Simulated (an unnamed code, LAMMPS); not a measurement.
# Amorphous Si0.7Ge0.3 (120 atoms) in motion, part 2 of 3

Wanted: a short trajectory of amorphous Si0.7Ge0.3 (120 atoms) with its pair distributions.

unnamed code; Kohn-Sham DFT, PBE, PAW (set soft_2), plane waves.

The cell: 84 Si and 36 Ge. The quench rate of 10 K/ps is orders of magnitude faster than experiment. The network of bonds at the start is that of the classical potential that made the cell. Sampling is at Γ alone, for a cell whose shortest periodic width is 14 Å.

So far. Step 3 (Single point at the start): Neighbours are counted within 2.83 Å (Si-Si), 2.93 Å (Si-Ge), 2.98 Å (Ge-Ge).

## 4. Dynamics started at 400 K

A Nosé–Hoover thermostat steers the temperature while disturbing the dynamics little. The time step is 2.0 fs.

The input, input.yaml:

```yaml
crystal:
  lattice:
    - [13.7704, 0.0, 0.0]
    - [0.0, 13.7704, 0.0]
    - [0.0, 0.0, 13.7704]
  atoms:
    [... the 120 atom lines of step 3 ...]
kpoints:
  mp_grid: { grid: [1, 1, 1] }
hamiltonian:
  xc: pbe
scf:
  occupations: { method: gaussian, width: 0.05 }
output:
  forces: true
md:
  timestep: 2.0
  n_steps: 130
  ensemble: nvt_nose_hoover
  temperature: 400
  initial_velocities: maxwell_boltzmann
  seed: 1344
```

Started as:

```bash
> dft run input.yaml --threads 4 --pin off --max-ram 15872MiB --backend cpu --events-out ev --progress --plain --runs-dir out
```

Numbers of over 12 decimals in the logs are rounded to 6 here.

Log:

```text
Warning: md: disabling space-group detection — thermal motion breaks the input geometry's symmetry, so no spatial operation reduces the k-mesh or symmetrises the density; time reversal is kept, so that k and −k are solved as one point where they differ and the mesh holds both, and exact exchange and, on two spinor components, a DFT+U term hold to it where the run has them: [...]
[...]
Crystal: 120 atoms, lattice volume = 2611.197 Å³
Basis set: ecut = 420 eV, 50883 PW (Γ), exchange–correlation on 192×192×192 points (8 copies of the dense FFT grid, shifted against one another)
Bands: 540, of which v1, the nominal top of the filled ones, is band 420 counted from 1 (419 counted from 0)
Symmetry: 1 space group operations
k-points: 1
[...]
SCF iter   1: F=—  HF=-207998.822803 eV  |F-HF|=—  |Δ(HF+E_count)|=         —  Δρ=3.27e-3  dr2=1.21e0  ethr=1.77e-3  ⟨swp⟩=6.0  Hψ=2184  notcnv=0  defer=30
[...]
SCF iter  12: F=-207998.678055 eV  HF=-207998.678055 eV  |F-HF|=3.37e-8  |Δ(HF+E_count)|=   1.13e-8  Δρ=7.21e-7  dr2=4.33e-8  ethr=1.19e-11  ⟨swp⟩=4.0  Hψ=1383  notcnv=0
SCF 1 converged in 12 iterations: F = -207998.678055 eV  dr2 = 4.33e-8
[...]
md step     0: t =     0.00 fs  T =   400.0 K  F+E_penalty+E_count = -207998.67805539 eV  E_kin = 6.152776 eV  conserved = -207992.52527944 eV  (12 SCF iters)
[... from here on, the SCF cycles and remarks between the steps are left out ...]
md step     1: t =     2.00 fs  T =   397.0 K  F+E_penalty+E_count = -207998.63196256 eV  E_kin = 6.106740 eV  conserved = -207992.52522753 eV  (10 SCF iters)
md step     2: t =     4.00 fs  T =   386.5 K  F+E_penalty+E_count = -207998.47037519 eV  E_kin = 5.945816 eV  conserved = -207992.52461532 eV  (10 SCF iters)
md step     3: t =     6.00 fs  T =   369.3 K  F+E_penalty+E_count = -207998.20364629 eV  E_kin = 5.680460 eV  conserved = -207992.52345696 eV  (10 SCF iters)
md step     4: t =     8.00 fs  T =   346.5 K  F+E_penalty+E_count = -207997.85084635 eV  E_kin = 5.329849 eV  conserved = -207992.52181556 eV  (10 SCF iters)
md step     5: t =    10.00 fs  T =   319.9 K  F+E_penalty+E_count = -207997.43866089 eV  E_kin = 4.920728 eV  conserved = -207992.51981251 eV  (4 SCF iters)
md step     6: t =    12.00 fs  T =   291.6 K  F+E_penalty+E_count = -207996.99938456 eV  E_kin = 4.485366 eV  conserved = -207992.51762565 eV  (4 SCF iters)
md step     7: t =    14.00 fs  T =   263.9 K  F+E_penalty+E_count = -207996.56802490 eV  E_kin = 4.058648 eV  conserved = -207992.51547927 eV  (4 SCF iters)
md step     8: t =    16.00 fs  T =   238.9 K  F+E_penalty+E_count = -207996.17873908 eV  E_kin = 3.674537 eV  conserved = -207992.51361933 eV  (4 SCF iters)
md step     9: t =    18.00 fs  T =   218.6 K  F+E_penalty+E_count = -207995.86104541 eV  E_kin = 3.362353 eV  conserved = -207992.51226579 eV  (3 SCF iters)
md step    10: t =    20.00 fs  T =   204.4 K  F+E_penalty+E_count = -207995.63641262 eV  E_kin = 3.143448 eV  conserved = -207992.51157335 eV  (9 SCF iters)
md step    11: t =    22.00 fs  T =   196.9 K  F+E_penalty+E_count = -207995.51586045 eV  E_kin = 3.028869 eV  conserved = -207992.51160217 eV  (4 SCF iters)
md step    12: t =    24.00 fs  T =   196.2 K  F+E_penalty+E_count = -207995.49903375 eV  E_kin = 3.018473 eV  conserved = -207992.51230509 eV  (4 SCF iters)
md step    13: t =    26.00 fs  T =   201.6 K  F+E_penalty+E_count = -207995.57492060 eV  E_kin = 3.101619 eV  conserved = -207992.51353975 eV  (3 SCF iters)
md step    14: t =    28.00 fs  T =   211.9 K  F+E_penalty+E_count = -207995.72402156 eV  E_kin = 3.259279 eV  conserved = -207992.51510067 eV  (4 SCF iters)
md step    15: t =    30.00 fs  T =   225.4 K  F+E_penalty+E_count = -207995.92148667 eV  E_kin = 3.467078 eV  conserved = -207992.51676460 eV  (3 SCF iters)
md step    16: t =    32.00 fs  T =   240.5 K  F+E_penalty+E_count = -207996.14059345 eV  E_kin = 3.698680 eV  conserved = -207992.51832726 eV  (4 SCF iters)
md step    17: t =    34.00 fs  T =   255.4 K  F+E_penalty+E_count = -207996.35597447 eV  E_kin = 3.928958 eV  conserved = -207992.51962717 eV  (4 SCF iters)
md step    18: t =    36.00 fs  T =   268.9 K  F+E_penalty+E_count = -207996.54617151 eV  E_kin = 4.136508 eV  conserved = -207992.52056495 eV  (3 SCF iters)
md step    19: t =    38.00 fs  T =   279.9 K  F+E_penalty+E_count = -207996.69529862 eV  E_kin = 4.305321 eV  conserved = -207992.52109991 eV  (3 SCF iters)
md step    20: t =    40.00 fs  T =   287.7 K  F+E_penalty+E_count = -207996.79377410 eV  E_kin = 4.425551 eV  conserved = -207992.52124127 eV  (9 SCF iters)
md step    21: t =    42.00 fs  T =   292.1 K  F+E_penalty+E_count = -207996.83820441 eV  E_kin = 4.493432 eV  conserved = -207992.52104536 eV  (4 SCF iters)
md step    22: t =    44.00 fs  T =   293.2 K  F+E_penalty+E_count = -207996.83059066 eV  E_kin = 4.510547 eV  conserved = -207992.52059669 eV  (3 SCF iters)
md step    23: t =    46.00 fs  T =   291.4 K  F+E_penalty+E_count = -207996.77709311 eV  E_kin = 4.482642 eV  conserved = -207992.51998614 eV  (3 SCF iters)
[...]
md step   123: t =   246.00 fs  T =   390.7 K  F+E_penalty+E_count = -207995.71453335 eV  E_kin = 6.010020 eV  conserved = -207992.51619127 eV  (3 SCF iters)
md step   124: t =   248.00 fs  T =   391.1 K  F+E_penalty+E_count = -207995.68996234 eV  E_kin = 6.015230 eV  conserved = -207992.51595069 eV  (4 SCF iters)
md step   125: t =   250.00 fs  T =   389.9 K  F+E_penalty+E_count = -207995.64279007 eV  E_kin = 5.997393 eV  conserved = -207992.51562146 eV  (3 SCF iters)
md step   126: t =   252.00 fs  T =   387.5 K  F+E_penalty+E_count = -207995.57759814 eV  E_kin = 5.960996 eV  conserved = -207992.51523661 eV  (4 SCF iters)
md step   127: t =   254.00 fs  T =   384.3 K  F+E_penalty+E_count = -207995.49989495 eV  E_kin = 5.911497 eV  conserved = -207992.51482857 eV  (4 SCF iters)
md step   128: t =   256.00 fs  T =   380.6 K  F+E_penalty+E_count = -207995.41557155 eV  E_kin = 5.854763 eV  conserved = -207992.51443789 eV  (3 SCF iters)
md step   129: t =   258.00 fs  T =   376.8 K  F+E_penalty+E_count = -207995.33026854 eV  E_kin = 5.796441 eV  conserved = -207992.51410875 eV  (3 SCF iters)
md step   130: t =   260.00 fs  T =   373.2 K  F+E_penalty+E_count = -207995.24867081 eV  E_kin = 5.741246 eV  conserved = -207992.51388055 eV  (8 SCF iters)
SCF converged after 8 iterations
Free energy (F): -207995.248671 eV
[...]
Internal energy: -207995.228948 eV  (E = F + TS)
E sigma→0 (E₀):  -207995.238810 eV
Entropy (-TS):   -0.019722 eV (-0.164 meV/atom)
Fermi energy:    6.603079 eV
[...]
--- Forces (eV/Å), atoms counted from 1 ---
  atom   1  Si    -0.32102362     0.26411783    -0.03437218
  atom   2  Si     0.33163334     0.21502418    -0.44611601
  atom   3  Si    -0.04981465     0.20780270    -1.01670098
  atom   4  Si     0.08253364    -0.59956304    -0.49664819
  atom   5  Si    -0.38926904     1.07388311     0.35031984
  atom   6  Si    -0.48312179    -0.06656794     0.30989817
  atom   7  Si    -0.49216312     0.47999204    -0.55043775
  atom   8  Si    -0.06217624    -0.20051745    -0.32270776
  atom   9  Si     0.19646975    -0.13537871    -1.28679906
  atom  10  Si    -1.57484679    -0.64297974    -0.35591938
  atom  11  Si     0.38576259     0.69832640     0.23774587
  atom  12  Si     0.20897274     0.06401173    -0.28020034
  atom  13  Si     0.20854487    -0.53584667     0.57575395
  atom  14  Si     0.61254544    -0.04154268     0.06412263
[...]
atom 119  Ge     0.80737251    -0.20768135    -0.73998460
  atom 120  Ge     0.12341239    -0.46722427    -0.04022265
  max |Σ_I F_I| component: 7.00e-5 eV/Å
--- MD trajectory: 130 steps, t = 0.0 → 260.0 fs ---
  final state: T = 373.2 K   F+E_penalty+E_count = -207995.24867081 eV   E_kin = 5.741246 eV
  conserved energy: peak-to-peak 1.371e-2 eV (1.142e-4 eV/atom) over 260.0 fs
```

Elapsed: 45 min, on 4 threads of Arm Neoverse V2, shared host; peak memory 4.1 GiB.

The program notes that it switched symmetry off.

The trajectory, sampled:

```tsv
time (fs)	T (K)	potential (meV/atom)	conserved (meV/atom)
0.0	400	0.0	0.00
18.0	219	23.5	0.11
34.0	255	19.4	0.05
52.0	274	18.7	0.06
70.0	255	23.0	0.08
86.0	297	19.4	0.06
104.0	280	23.3	0.07
122.0	279	24.9	0.08
138.0	307	22.8	0.07
156.0	289	26.9	0.08
174.0	304	26.9	0.08
190.0	322	26.6	0.08
208.0	344	26.0	0.08
226.0	335	29.3	0.10
242.0	385	24.9	0.08
260.0	373	28.6	0.09
```

Mean square displacement from the first frame to the last: Si 0.057 Å², Ge 0.14 Å².

Mean square displacement against time lag:

```tsv
time lag (fs)	Ge (Å²)	Si (Å²)
2.0	5.0e-5	9.8e-5
6.0	4.4e-4	8.7e-4
12.0	0.00175	0.00336
18.0	0.00387	0.00715
22.0	0.00570	0.0102
28.0	0.00901	0.0152
34.0	0.0129	0.0204
38.0	0.0158	0.0238
44.0	0.0205	0.0285
50.0	0.0255	0.0327
54.0	0.0290	0.0351
60.0	0.0345	0.0383
66.0	0.0400	0.0412
70.0	0.0438	0.0430
76.0	0.0495	0.0457
82.0	0.0553	0.0485
86.0	0.0591	0.0506
92.0	0.0649	0.0539
98.0	0.0706	0.0574
102.0	0.0745	0.0598
108.0	0.0802	0.0634
114.0	0.0858	0.0668
118.0	0.0895	0.0689
124.0	0.0950	0.0717
130.0	0.100	0.0740
```

Over the second half of 260 fs the temperature averages 330 K, rising from about 299 to 376 K (means over the first and last quarter of that half). The conserved energy stays within 0.11 meV/atom, peak to peak. From first frame to last Ge has the largest mean square displacement, 0.14 Å² at the end; the farthest move is 0.99 Å. The mean temperature of 330 K lies well off the 400 K of the input, so the thermostat hasn't yet brought the run to equilibrium. The count of bonds goes from 248 in the first frame to 250 in the last, by one set of cutoffs: 1 pairs passed out of them and 3 came within. The run spans 0.26 ps, too short for its means to be equilibrium values.

## 5. Structure statistics late in the run

The g(r) is a mean over the second half; what follows it is taken at the last frame.

Bonds before and after, by the cutoffs listed below:

```tsv
pair	bonds before	bonds after	mean before (Å)	mean after (Å)	spread before (Å)	spread after (Å)
Si-Si	121	122	2.410	2.426	0.098	0.118
Si-Ge	105	107	2.466	2.494	0.072	0.142
Ge-Ge	22	21	2.503	2.505	0.107	0.071
```

Density 3.16 g/cm³, 21.76 Å³ an atom.

Mean of 15 frames. Pair distribution functions g(r), in bins of 0.1 Å:

```tsv
r (Å)	total	Si-Si	Si-Ge	Ge-Ge
2.15	0.00	0.01	0.00	0.00
2.25	0.60	1.15	0.10	0.00
2.35	3.95	5.61	2.61	1.14
2.45	4.50	4.19	4.97	3.99
2.55	1.86	0.86	2.63	3.67
2.65	0.51	0.18	0.72	1.31
2.75	0.17	0.10	0.17	0.51
2.85	0.15	0.12	0.20	0.03
2.95	0.12	0.09	0.17	0.00
3.05	0.09	0.06	0.13	0.07
3.15	0.12	0.10	0.15	0.09
3.25	0.26	0.28	0.26	0.18
3.35	0.38	0.37	0.36	0.49
3.45	0.58	0.47	0.71	0.59
3.55	1.13	1.05	1.22	1.17
3.65	1.49	1.50	1.59	0.98
3.75	1.70	1.77	1.58	1.80
3.85	1.76	1.94	1.56	1.72
3.95	1.82	1.86	1.79	1.78
4.05	1.79	1.80	1.88	1.29
4.15	1.47	1.61	1.28	1.58
4.25	1.25	1.33	1.07	1.67
4.35	1.06	1.16	0.91	1.23
4.45	1.01	0.98	1.08	0.91
4.55	0.95	0.77	1.15	0.97
4.65	0.85	0.74	1.00	0.70
4.75	0.71	0.59	0.83	0.74
4.85	0.79	0.72	0.88	0.79
4.95	0.82	0.72	0.98	0.61
5.05	0.78	0.75	0.88	0.49
5.15	0.82	0.74	0.91	0.90
5.25	0.90	0.95	0.91	0.56
5.35	0.89	0.96	0.81	0.89
5.45	0.93	0.97	0.81	1.27
5.55	1.00	0.99	1.00	1.01
5.65	1.09	1.19	0.96	1.11
5.75	1.11	1.13	1.14	0.87
5.85	1.10	1.09	1.17	0.78
5.95	1.06	1.07	1.16	0.57
6.05	1.05	1.10	1.03	0.85
6.15	1.04	1.08	0.99	1.05
6.25	0.89	0.79	0.99	1.00
6.35	0.87	0.81	0.87	1.18
6.45	0.81	0.79	0.81	0.98
```

Bonds by pair of elements; cutoffs follow the first minimum of g(r), held within bounds set by covalent radii, and pairs that aren't listed don't count as bonded:

```tsv
pair A-B	cutoff (Å)	bonds	mean length (Å)	spread (Å)	shortest (Å)	B about A	A about B
Si-Si	3.02	122	2.43	0.118	2.21	2.90	2.90
Si-Ge	3.08	107	2.49	0.142	2.25	1.27	2.97
Ge-Ge	2.98	21	2.50	0.071	2.38	1.17	1.17
```

How many atoms have how many bonded neighbours:

```tsv
element	mean	3	4	5	6
Ge	4.14	1	29	6	0
Si	4.18	0	71	11	2
```

Bond angles (no mean is given where the spread exceeds 20°):

```tsv
angle	count	mean (°)	spread (°)
Si-Si-Si	272	109	14.7
Ge-Si-Si	236	106	18.7
Si-Ge-Si	121	108	19.2
Ge-Ge-Si	99	107	13.4
Ge-Si-Ge	58	108	16.3
```

Bond length by coordination (bonds to H left out):

```tsv
element	coordination	atoms	mean bond length (Å)
Ge	3	1	2.48
Ge	4	29	2.48
Ge	5	6	2.58
Si	4	71	2.42
Si	5	11	2.57
Si	6	2	2.62
```

Rings of the network by King's shortest-path rule, up to 12 atoms, one path for each pair of neighbours; H, halogens, alkali and alkaline-earth atoms are left out, and the last column divides by all other atoms, bonded or not:

```tsv
ring size (atoms)	rings	per network atom
3	10	0.083
4	9	0.075
5	77	0.642
6	102	0.85
7	56	0.467
8	5	0.042
```

First main peaks of g(r), for some of the pairs, lie near 2.4 Å (Si-Si), 2.4 Å (Si-Ge) and 2.5 Å (Ge-Ge). Counting bonds as in the table, 81 % of Ge atoms have 4 and 85 % of Si atoms have 4 bonded neighbours. The Si-Si-Si angle averages 109° with a spread of 15°. Rings of 6 atoms are the most common (39 % of those counted); sizes run from 3 to 8.

[end of part 2 of 3]

[Logs are printed without paths, hosts, clocks, repeated set-up lines and the standing remarks that a program may print on its own settings, such as how far it seeks lower states.]

[Hosts, paths, dates, database ids (printed as entryN), source tags and the programs' standing remarks are cut or masked in the printed files.]
